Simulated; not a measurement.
# From LDA to G0W0: Si2As4W (MoSi2N4-type monolayer), part 2 of 2

Aim: the quasiparticle gap of Si2As4W (MoSi2N4-type monolayer), starting from LDA.

LDA, then G0W0 on it, plane waves, PAW. Known limits of the many-body steps: finite bands, screening cutoff and k mesh; no spin-orbit coupling in G0W0; screening cutoff under 40 eV in some runs; crude mesh.

So far. Step 3 (Bands along the symmetry lines): Over mesh and path the gap is 0.503 eV, direct, at k = (0.333, 0.333, 0.000). The program's warnings for this run: xc potential rough in thin density.

In doubt: masses and optical values from hybrid runs of this build are listed as unsure (in some of the runs), which bears on the screening that GW takes from such a start.

**4. The quasiparticle correction**

G0W0 replaces the xc potential by a self-energy built once from the orbitals of the start. Levels are corrected in the window of bands that the input names, at points of the mesh.

This step: G0W0 on LDA, plane waves, PAW; PAW set soft_1.

File input.yaml:

```yaml
crystal:
  lattice:
    - [3.5515699494, 0.0, 0.0]
    - [-1.7757849747, 3.0757497995, 0.0]
    - [0.0, 0.0, 42.8]
  atoms:
    - { symbol: W, position: [0.0, 0.0, 0.5] }
    - { symbol: As, position: [0.3333333333, 0.6666666667, 0.5345136757] }
    - { symbol: As, position: [0.3333333333, 0.6666666667, 0.4654863243] }
    - { symbol: Si, position: [0.3333333333, 0.6666666667, 0.5886517272] }
    - { symbol: Si, position: [0.3333333333, 0.6666666667, 0.4113482728] }
    - { symbol: As, position: [0.6666666667, 0.3333333333, 0.6143724848] }
    - { symbol: As, position: [0.6666666667, 0.3333333333, 0.3856275152] }
  periodic: [true, true, false]
kpoints:
  mp_grid: { grid: [6, 6, 1] }
hamiltonian:
  xc: lda
  pseudopotentials: { kind: paw, paw: { folder: soft_1 }, xc_functional: pbe }
scf:
  occupations: { method: fixed }
  convergence: { dr2_threshold: 1.0e-10 }
gw:
  n_empty_bands: 556
  ecut_chi: 65.0
  qp_bands: [v2, c2]
  qp_kpoints: band_edges
  screening: { model: contour_deformation }
```

Run with:

```
dft run input.yaml --threads 4 --pin off --max-ram 17510MiB --backend cpu --events-out ev --progress --plain --runs-dir out
```

Numbers of over 12 decimals in the logs are rounded to 6 here.

What it wrote:

```text
[...]
Crystal: 7 atoms, lattice volume = 467.536 Å³
Basis set: ecut = 420 eV, 9017 PW (Γ)
Bands: 50, of which v1, the nominal top of the filled ones, is band 41 counted from 1 (40 counted from 0)
Symmetry: 12 space group operations
[...]
k-points: 7 of 36 (time reversal used)
[...]
SCF iter   1: F=—  HF=-30443.663351 eV  |F-HF|=—  |Δ(HF+E_count)|=         —  Δρ=2.18e-2  dr2=3.63e0  ethr=3.10e-3  ⟨swp⟩=6.9  Hψ=1578  notcnv=0  defer=44
[...]
SCF iter  14: F=-30442.722323 eV  HF=-30442.722323 eV  |F-HF|=9.46e-11  |Δ(HF+E_count)|=  1.46e-10  Δρ=3.64e-8  dr2=8.38e-12  ethr=1.00e-12  ⟨swp⟩=21.3  Hψ=1951  notcnv=0
SCF 1 converged in 14 iterations: F = -30442.722323 eV  dr2 = 8.38e-12
[...]
G₀W₀ screening: q 1/7
[... further progress lines ...]
SCF converged after 14 iterations
Free energy (F): -30442.722323 eV
[...]
Internal energy: -30442.722323 eV  (E = F + TS)
E sigma→0 (E₀):  -30442.722323 eV
Fermi energy:    -4.876832 eV
[...]
--- Band table (eV; the first three rows and the last of 7) ---
  k-point 0: bands = [... 37 lower, -5.7090, -5.6633, -5.6633, -5.2572, -2.4184, -2.4068, -2.1870, -2.1870, ... 5 higher]
  k-point 1: bands = [... 37 lower, -6.3580, -6.2437, -6.0928, -5.4420, -3.0922, -2.9519, -2.1151, -2.1073, ... 5 higher]
  k-point 2: bands = [... 37 lower, -7.0174, -6.4209, -6.3114, -5.9967, -3.6849, -3.4970, -3.3407, -2.8683, ... 5 higher]
  k-point 6: bands = [... 37 lower, -7.1692, -6.9762, -6.9061, -4.8768, -4.3741, -3.8122, -2.9281, -2.7026, ... 5 higher]
  ° read free of the cell's end (the report's vacuum.weakly_bound_levels)
--- G₀W₀: contour deformation, 8 samples at zero and on the imaginary axis and 2 off it, 36 q-points, 556 empty bands' worth ---
  eigenvalues of the whole cell's RPA ε∞ on this k-mesh (on a slab, of 1 + 4πα/V) = 1.2705, 10.1725, 10.1725; static W/v taken at q = 0 is 0.248800
  gw.qp_kpoints: band_edges: 6 of 7 stored k-points solved, in 1 pass; an edge of the gap read off the rows below is read off those points alone
    valence top: of the k-points left out ik 4 came nearest to being solved in a further pass, in band 41 (counted from 1, as in the quasiparticle table): it holds the edge there only if its correction is more favourable than any solved in that band by at least 0.956 eV; those differ by 0.215 eV
    conduction bottom: of the k-points left out ik 4 came nearest to being solved in a further pass, in band 42 (counted from 1, as in the quasiparticle table): it holds the edge there only if its correction is more favourable than any solved in that band by at least 1.022 eV; those differ by 0.628 eV
  `?` marks the rows in doubt; gw_qp.tsv's column doubts and the gw_qp event give each row's grounds
    ik  band        ε_KS         Σx   Σc(E_QP)       V_xc       Z   E_QP_lin       E_QP  E_QP is
     0    40     -5.6633   -16.8432     1.2431   -15.6087  0.6843    -5.6547    -5.6546  root
     0    41     -5.2572   -17.0822     0.8289   -16.4303  0.6732    -5.0841    -5.0802  root
     0    42     -2.4184    -9.9421    -4.0747   -15.0458  0.6870    -1.6265    -1.3894  root ?
     0    43     -2.4068   -10.1912    -4.0699   -15.2989  0.6850    -1.6043    -1.3691  root ?
     1    40     -6.0928   -16.1563     1.4423   -14.7061  0.6941    -6.1007    -6.1007  root
     1    41     -5.4420   -17.6420     0.9416   -16.8934  0.6682    -5.2536    -5.2490  root
     1    42     -3.0922    -9.5742    -3.8834   -13.8636  0.6837    -2.6304    -2.6863  root
     1    43     -2.9519    -9.9669    -4.0490   -14.4639  0.6857    -2.4133    -2.5039  root ?
     2    40     -6.3114   -18.3527     1.5713   -16.9575  0.6589    -6.1398    -6.1352  root
     2    41     -5.9967   -17.1109     1.0781   -16.1932  0.6547    -5.8403    -5.8364  root
     2    42     -3.6849   -10.5608    -3.8135   -14.8126  0.6841    -3.1716    -3.2466  root ?
     2    43     -3.4970    -8.4512    -3.9262   -12.7848  0.6909    -3.0237    -3.0897  root
     3    40     -6.0458   -16.7917     1.0673   -15.8487  0.6588    -5.9237    -5.9215  root
     3    41     -5.7373   -17.4792     1.3807   -16.2335  0.6812    -5.6048    -5.6023  root
     3    42     -3.6437    -8.9970    -3.6951   -13.0933  0.6928    -3.1891    -3.2425  root
     3    43     -3.6212    -7.9713    -3.9518   -12.3094  0.6939    -3.1865    -3.2348  root
     5    40     -6.5239   -15.9441     1.6615   -14.2215  0.6769    -6.5856    -6.5850  root
     5    41     -5.5240   -17.9466     0.6837   -17.5344  0.6651    -5.2606    -5.2525  root
     5    42     -3.9001   -13.1840    -3.5936   -17.2414  0.6740    -3.3394    -3.4363  root ?
     5    43     -3.2964   -13.8767    -3.9837   -18.7739  0.6354    -2.6853    -2.3829  root ?
     6    40     -6.9061   -15.4489     1.7228   -13.5854  0.6659    -7.0501    -7.0468  root
     6    41     -4.8768   -18.2790     0.0785   -18.5508  0.6708    -4.5381    -4.5265  root
     6    42     -4.3741   -14.8146    -3.3414   -18.6148  0.6671    -3.7988    -3.9153  root ?
     6    43     -3.8122   -11.9340    -3.9285   -16.3405  0.6819    -3.2178    -3.3343  root ?
```

The job ended after 16 min (4 threads of Arm Neoverse V1, shared host; peak memory 7.2 GiB; 62 min of CPU time).

This step gave:

```yaml
bands_summed: 597
plane_waves_in_the_screening_matrix: 579
q_points_in_the_mesh: 36
g0w0_gap_over_the_corrected_points: 0.6112 eV
k_of_the_valence_top: 0.3333, 0.3333, 0
k_of_the_conduction_bottom: 0.3333, 0.3333, 0
starting_gap_on_the_mesh: 0.5027 eV
z_at_the_valence_top: 0.6708
z_at_the_conduction_bottom: 0.6671
least_direct_g0w0_gap_over_the_corrected_points: 0.6112 eV
```

Over 6 of 7 irreducible mesh points the G0W0 gap is 0.611 eV, direct, at k = (0.333, 0.333, 0.000). The LDA gap of this run on the mesh is 0.503 eV. The two states that bound the G0W0 gap lie that far apart at the start, so the correction of the gap is 0.611 − 0.503 = +0.108 eV. The program marks 8 of the 24 corrected levels as in doubt (energies apart, Σc rises), among them the conduction bottom.

Labels follow the order of the start: v1 is the top filled band, c1 the lowest empty one; levels that stay degenerate share a row, the window can cut a multiplet, doubted levels are not marked in this list, bands outside the window were not corrected, and the list may be a part of the corrected levels. Levels before and after the correction, in eV, zero at the valence-band top of each column:

|  | conduction bottom | valence top |
| --- | --- | --- |
| Kohn-Sham | 0.50 | 0.00 |
| G0W0 | 0.61 | 0.00 |

|  | level | occupation | energy (eV) |
| --- | --- | --- | --- |
| Kohn-Sham | (0.333 0.333 0) v2 | 2 | -2.029 |
| Kohn-Sham | (0.333 0.333 0) v1 | 2 | 0.000 |
| Kohn-Sham | (0.333 0.333 0) c1 | 0 | 0.503 |
| Kohn-Sham | (0.333 0.333 0) c2 | 0 | 1.065 |
| G0W0 | (0.333 0.333 0) v2 | 2 | -2.520 |
| G0W0 | (0.333 0.333 0) v1 | 2 | 0.000 |
| G0W0 | (0.333 0.333 0) c1 | 0 | 0.611 |
| G0W0 | (0.333 0.333 0) c2 | 0 | 1.192 |

The parts of the quasiparticle energy for the two states that bound the G0W0 gap, in eV on the run's own scale (QP = start + Σx + Σc − Vxc, with Σc at the quasiparticle energy):

| edge | k | band | start | Σx | Σc | Vxc | Z | QP |
| --- | --- | --- | --- | --- | --- | --- | --- | --- |
| valence top | (0.333, 0.333, 0.000) | 41 | −4.877 | −18.279 | 0.079 | −18.551 | 0.671 | −4.527 |
| conduction bottom | (0.333, 0.333, 0.000) | 42 | −4.374 | −14.815 | −3.341 | −18.615 | 0.667 | −3.915 |

**5. Spin-orbit coupling in LDA**

This run has two-component orbitals with spin-orbit coupling.

This step: DFT, LDA with spin-orbit coupling, plane waves, PAW; PAW set soft_1.

Changes to input.yaml since step 4:

```diff
@@ -15,14 +15,22 @@
 kpoints:
-  mp_grid: { grid: [6, 6, 1] }
+  mp_grid: { grid: [9, 9, 1] }
+  band_path:
+    path:
+      - [0, 0, 0]
+      - [0.5, 0, 0]
+      - [0.3333333333333, 0.3333333333333, 0]
+      - [0, 0, 0]
+    npoints: 10
 hamiltonian:
   xc: lda
-  pseudopotentials: { kind: paw, paw: { folder: soft_1 }, xc_functional: pbe }
+  pseudopotentials: { kind: paw_fr, paw: { folder: soft_1 }, xc_functional: pbe }
 scf:
-  occupations: { method: fixed }
-  convergence: { dr2_threshold: 1.0e-10 }
-gw:
-  n_empty_bands: 556
-  ecut_chi: 65.0
-  qp_bands: [v2, c2]
-  qp_kpoints: band_edges
-  screening: { model: contour_deformation }
+  occupations: { method: fermi_dirac, width: 0.02 }
+  n_extra_bands: 12
+magnetization:
+  noncollinear: true
+  spin_orbit: true
+output:
+  eigenvalues: true
+  forces: true
+  stress: true
```

What it wrote:

```text
[...]
non-collinear run that drives no moment, with spin-orbit: no starting moment large enough to seed its density (crystal.atoms[].spin), no starting occupations that ask for one, no magnetisation constraint and no magnetic field, so the semilocal B_xc is pinned to zero
Crystal: 7 atoms, lattice volume = 467.536 Å³
Basis set: ecut = 420 eV, 9017 PW (Γ)
Bands: 94, of which v1, the nominal top of the filled ones, is band 82 counted from 1 (81 counted from 0)
Symmetry: 12 space group operations + 12 with time reversal
[...]
k-points: 12 of 81 (time reversal used)
Projection manifold: j_resolved (fully-relativistic pseudo-atomic orbitals)
[...]
SCF iter   1: F=—  HF=-30467.823900 eV  |F-HF|=—  |Δ(HF+E_count)|=         —  Δρ=2.20e-2  dr2=3.61e0  dr2_m=0.00e0 (ungated)  ethr=3.10e-3  |M|=0.00e0 ∫|m|=0.00e0 μB  |m|>n=0.0e0 m-floor=0.0e0 τ_xc=0.0e0  β_m=1.00  ⟨swp⟩=11.8  Hψ=7087  notcnv=0
[...]
spin=Noncollinear: LDOS preconditioning applied to the charge; magnetization (m_x, m_y, m_z) channels mix plain (no charge-response kernel on spin).
SCF iter   2: F=—  HF=-30470.521411 eV  |F-HF|=—  |Δ(HF+E_count)|=    2.70e0  Δρ=2.72e-2  dr2=6.84e1  dr2_m=0.00e0 (ungated)  ethr=3.10e-3  |M|=0.00e0 ∫|m|=0.00e0 μB  |m|>n=0.0e0 m-floor=0.0e0 τ_xc=0.0e0  β_m=0.37  ⟨swp⟩=6.5  Hψ=3098  notcnv=0  defer=77  recentre
[...]
SCF iter  11: F=-30466.864229 eV  HF=-30466.864229 eV  |F-HF|=1.84e-8  |Δ(HF+E_count)|=   2.08e-8  Δρ=9.19e-7  dr2=1.98e-8  dr2_m=0.00e0 (ungated)  ethr=1.22e-10  |M|=0.00e0 ∫|m|=0.00e0 μB  |m|>n=0.0e0 m-floor=0.0e0 τ_xc=0.0e0  ⟨swp⟩=4.3  Hψ=3612  notcnv=0
SCF 1 converged in 11 iterations: F = -30466.864229 eV  dr2 = 1.98e-8
[...]
SCF converged after 11 iterations
Magnetization: |M| = 0.0000 μB,  M = (+0.0000, +0.0000, +0.0000) μB
Absolute magnetization: 0.0000 μB (∫|m|)
  site 0: m = (+0.0000, +0.0000, +0.0000) μB, |m| = 0.0000 μB  (R = 1.04 Å)
  site 1: m = (+0.0000, +0.0000, +0.0000) μB, |m| = 0.0000 μB  (R = 0.96 Å)
  site 2: m = (+0.0000, +0.0000, +0.0000) μB, |m| = 0.0000 μB  (R = 0.96 Å)
  site 3: m = (+0.0000, +0.0000, +0.0000) μB, |m| = 0.0000 μB  (R = 0.96 Å)
  site 4: m = (+0.0000, +0.0000, +0.0000) μB, |m| = 0.0000 μB  (R = 0.96 Å)
  site 5: m = (+0.0000, +0.0000, +0.0000) μB, |m| = 0.0000 μB  (R = 0.96 Å)
  site 6: m = (+0.0000, +0.0000, +0.0000) μB, |m| = 0.0000 μB  (R = 0.96 Å)
Free energy (F): -30466.864229 eV
[...]
Internal energy: -30466.864204 eV  (E = F + TS)
E sigma→0 (E₀):  -30466.864216 eV
Entropy (-TS):   -0.000025 eV (-0.004 meV/atom)
Fermi energy:    -4.519762 eV
[...]
--- Forces (eV/Å), atoms counted from 1 ---
  atom   1  W      0.00000000     0.00000000     0.00000000
  atom   2  As    -0.00000000    -0.00000000    -0.00501608
  atom   3  As     0.00000000    -0.00000000     0.00501608
  atom   4  Si     0.00000000     0.00000000    -0.01497152
  atom   5  Si     0.00000000     0.00000000     0.01497152
  atom   6  As     0.00000000     0.00000000     0.02521027
  atom   7  As     0.00000000     0.00000000    -0.02521027
  max |Σ_I F_I| component: 9.41e-17 eV/Å
--- 2D stress c σ (N/m, compression-positive) ---
       -0.150529       0.000000       0.000000
        0.000000      -0.150529       0.000000
        0.000000       0.000000       0.000000
  P = ½ c Tr σ = -0.1505 N/m
--- Band table (eV; the first three rows and the last of 12) ---
  k-point 0: bands = [... 78 lower, -5.5657, -5.5657, -5.1907, -5.1907, -2.4268, -2.4268, -2.4234, -2.4234, ... 8 higher]
  k-point 1: bands = [... 78 lower, -5.9244, -5.9244, -5.2504, -5.2504, -2.7850, -2.7850, -2.6848, -2.6848, ... 8 higher]
  k-point 2: bands = [... 78 lower, -6.2262, -6.2262, -5.6326, -5.6326, -3.3150, -3.3150, -3.1201, -3.1201, ... 8 higher]
  k-point 11: bands = [... 78 lower, -6.9080, -6.9077, -5.1311, -4.6321, -4.4018, -4.3794, -3.9587, -3.6953, ... 8 higher]
```

Wall time 3.3 min (4 threads); peak memory 3.5 GiB.

Numbers from this step:

```yaml
filled_bands: 82
gap: 0.2303 eV
valence_top_at: K
conduction_bottom_at: K
least_direct_gap: 0.2303 eV
cell_height: 42.80 Å
thickness_between_outer_atoms: 9.790 Å
ionisation_potential_top_face: 4.632 eV
electron_affinity_top_face: 4.402 eV
```

Over mesh and path the gap is 0.230 eV, direct, at k = (0.333, 0.333, 0.000). LDA+SOC against LDA: 0.230 − 0.503 = −0.273 eV. The runs also differ in mesh (6×6×1 and 9×9×1), so how much of this comes from spin-orbit coupling alone is not known.

**6. Side by side**

Each gap is the least one over the points named; times are wall times on shared hosts, not benchmarks. A G0W0 time includes the run's own self-consistent start. Rows marked * are further runs, not shown as steps, whose inputs differ from the G0W0 step on the same start in the columns given; solver thresholds can differ too. Rows marked ? have an edge level that the program doubts.

| level | mesh | files, cutoff | bands summed, screening | points | gap (eV) | valence top | conduction bottom | least direct gap (eV) | time |
| --- | --- | --- | --- | --- | --- | --- | --- | --- | --- |
| LDA | 6×6×1 | soft_1 PAW, 420 eV | - | mesh and path | 0.503 | (0.333, 0.333, 0.000) | (0.333, 0.333, 0.000) | 0.503 | 15 s |
| LDA+SOC | 9×9×1 | soft_1 PAW, 420 eV | - | mesh and path | 0.230 | (0.333, 0.333, 0.000) | (0.333, 0.333, 0.000) | 0.230 | 3.3 min |
| G0W0@LDA*? | 6×6×1 | soft_1 PAW, 420 eV | 132, 19.5 eV | 6 of 7 irreducible mesh points | 0.871 | (0.333, 0.333, 0.000) | (0.333, 0.333, 0.000) | 0.871 | 67 s |
| G0W0@LDA*? | 6×6×1 | soft_1 PAW, 420 eV | 299, 39 eV | 6 of 7 irreducible mesh points | 0.863 | (0.333, 0.333, 0.000) | (0.333, 0.333, 0.000) | 0.863 | 3.4 min |
| G0W0@LDA? | 6×6×1 | soft_1 PAW, 420 eV | 597, 65 eV | 6 of 7 irreducible mesh points | 0.611 | (0.333, 0.333, 0.000) | (0.333, 0.333, 0.000) | 0.611 | 16 min |
| G0W0@LDA* | 9×9×1 | soft_1 PAW, 420 eV | 299, 39 eV | 10 of 12 irreducible mesh points | 0.844 | (0.333, 0.333, 0.000) | (0.333, 0.333, 0.000) | 0.844 | 12 min |
| G0W0@LDA*? | 3×3×1 | soft_1 PAW, 420 eV | 299, 39 eV | all 3 irreducible mesh points | 0.283 | (0.333, 0.333, 0.000) | (0.333, 0.333, 0.000) | 0.283 | 51 s |

**7. Summary of results**

```json
{"LDA gap over mesh and path": "0.503 eV, direct, at k = (0.333, 0.333, 0.000)", "G0W0@LDA gap over 6 of 7 irreducible mesh points": "0.611 eV, direct, at k = (0.333, 0.333, 0.000)", "LDA+SOC gap over mesh and path": "0.230 eV", "GW settings": "6×6×1 mesh, 556 empty bands, screening to 65 eV, PAW set soft_1 files", "known limits": "finite bands, screening cutoff and k mesh; no spin-orbit coupling in G0W0; screening cutoff under 40 eV in some runs; crude mesh"}
```

In words: Over 6 of 7 irreducible mesh points the G0W0 gap is 0.611 eV, direct, at k = (0.333, 0.333, 0.000). The LDA gap of this run on the mesh is 0.503 eV. The two states that bound the G0W0 gap lie that far apart at the start, so the correction of the gap is 0.611 − 0.503 = +0.108 eV. The valence state moves by −4.527 − (−4.877) = +0.350 eV and the conduction state by −3.915 − (−4.374) = +0.459 eV, on the run's own scale; how far single levels stand from their limit in bands is not shown. Both edges that LDA shows over mesh and path lie at k points where levels were corrected. Levels at other points were not corrected, so a lower G0W0 gap elsewhere in the zone is not ruled out. From 132 bands and 19.5 eV to 597 bands and 65 eV the gap moves by 0.611 − 0.871 = −0.260 eV (rung by rung 0.871, 0.863, 0.611 eV); bands and screening cutoff rise together, so their parts are not told apart. An edge row is in doubt in the runs with 132, 299 and 597 bands, so no limit is drawn and it is not known. With the 9×9×1 mesh in place of the 6×6×1 mesh and all else as in the G0W0@LDA row with 299 bands, the gap differs by 0.844 − 0.863 = −0.019 eV, and that of the start by 0.508 − 0.503 = +0.005 eV. The program doubts an edge level of G0W0@LDA with 299 bands (6×6×1, soft_1 PAW). With the 3×3×1 mesh in place of the 6×6×1 mesh and all else as in the G0W0@LDA row with 299 bands, the gap differs by 0.283 − 0.863 = −0.580 eV, and that of the start by 0.454 − 0.503 = −0.049 eV. The program doubts an edge level of G0W0@LDA with 299 bands (3×3×1, soft_1 PAW). The program doubts an edge level of G0W0@LDA with 299 bands (6×6×1, soft_1 PAW). G0W0 on other starts in this series, not shown as steps and not all at these settings: 0.855 eV on HSE06 (6×6×1, soft_1 PAW, 299 bands, 39 eV). The program doubts an edge level of G0W0@HSE06 with 299 bands (6×6×1, soft_1 PAW). LDA+SOC against LDA: 0.230 − 0.503 = −0.273 eV. The runs also differ in mesh (6×6×1 and 9×9×1), so how much of this comes from spin-orbit coupling alone is not known. What spin-orbit coupling does to the G0W0 levels was not computed, so no sum with the G0W0 gap is formed. For the G0W0 step: the program marks 8 of the 24 corrected levels as in doubt (energies apart, Σc rises), among them the conduction bottom. The G0W0 runs are scalar-relativistic. G0W0 is shown with one set of atomic data (soft_1 PAW), so the error from the files is not known here. A screening cutoff under 40 eV is crude: G0W0@LDA with 132 bands at 19.5 eV and G0W0@LDA with 299 bands at 39 eV. The 3×3×1 mesh is crude for this cell: the images of its supercell lie only 11 Å apart.

[Paths, hosts, dates, memory and timing lines, banners, echoed tables and standing remarks are left out of the program output.]

[Logs are printed without paths, hosts, clocks, repeated set-up lines and the standing remarks that a program may print on its own settings, such as how far it seeks lower states.]

[Runs of the session that timed out or met a known fault of the program may be left out.]

[Cells called generated may have been cut or substituted from an entry of the Crystallography Open Database or the Materials Project.]

[Hosts, paths, dates, database ids (printed as entryN), source tags and the programs' standing remarks are cut or masked in the printed files.]
